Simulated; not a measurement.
Records of electronic-structure calculations.

```
Gap series from Li(100) / 3.5 Å vacuum / Li(100)
1.0
     3.51000    0.00000    0.00000
     0.00000    3.51000    0.00000
     0.00000    0.00000   63.13000
Li
28
Direct
  0.00000 0.00000 0.11088
  0.50000 0.50000 0.13868
  0.00000 0.00000 0.16648
  0.50000 0.50000 0.19428
  0.00000 0.00000 0.22208
  0.50000 0.50000 0.24988
  0.00000 0.00000 0.27768
  0.50000 0.50000 0.30548
  0.00000 0.00000 0.33328
  0.50000 0.50000 0.36108
  0.00000 0.00000 0.38888
  0.50000 0.50000 0.41668
  0.00000 0.00000 0.44448
  0.50000 0.50000 0.47228
  0.50000 0.50000 0.52772
  0.00000 0.00000 0.55552
  0.50000 0.50000 0.58332
  0.00000 0.00000 0.61112
  0.50000 0.50000 0.63892
  0.00000 0.00000 0.66672
  0.50000 0.50000 0.69452
  0.00000 0.00000 0.72232
  0.50000 0.50000 0.75012
  0.00000 0.00000 0.77792
  0.50000 0.50000 0.80572
  0.00000 0.00000 0.83352
  0.50000 0.50000 0.86132
  0.00000 0.00000 0.88912
# method: plane-wave DFT, r2SCAN, PAW files; density and current solved under bias between two reservoirs (Landauer), atoms on ideal sites
# program: unnamed code
# settings of one run: cutoff 500 eV, 6×6×1 k-mesh, Fermi-Dirac occupations, smearing width 0.1 eV, left face Li(100), right face Li(100), gap 3.5 A, plane to plane
# cost: 4 runs, 16 min in all on 8 threads of AMD EPYC 9R14 (Zen 4), shared host (the runs of this entry)
# notes: The program’s warnings: xc potential rough in thin density. On every other k-point the current at 5.5 Å differs by up to 1.0 % (at 0.5 V), a sign, though no proof, that the mesh serves.
# I/V at 0.25 V, gap 3.5 Å: 0.6877 G0 per cell
# I/V at 0.25 V, gap 4.5 Å: 0.3668 G0 per cell
# I/V at 0.25 V, gap 5.5 Å: 0.1454 G0 per cell
# I/V at 0.25 V, gap 6.5 Å: 0.04408 G0 per cell
# decay constant β over all gaps: 0.917 Å⁻¹
# decay constant β between the two widest gaps: 1.19 Å⁻¹
# apparent barrier ħ²β²/8m from the widest gaps: 1.36 eV
```

[Logs are printed without paths, hosts, clocks, repeated set-up lines and the standing remarks that a program may print on its own settings, such as how far it seeks lower states.]

[Hosts, paths, dates, database ids (printed as entryN), source tags and the programs' standing remarks are cut or masked in the printed files.]
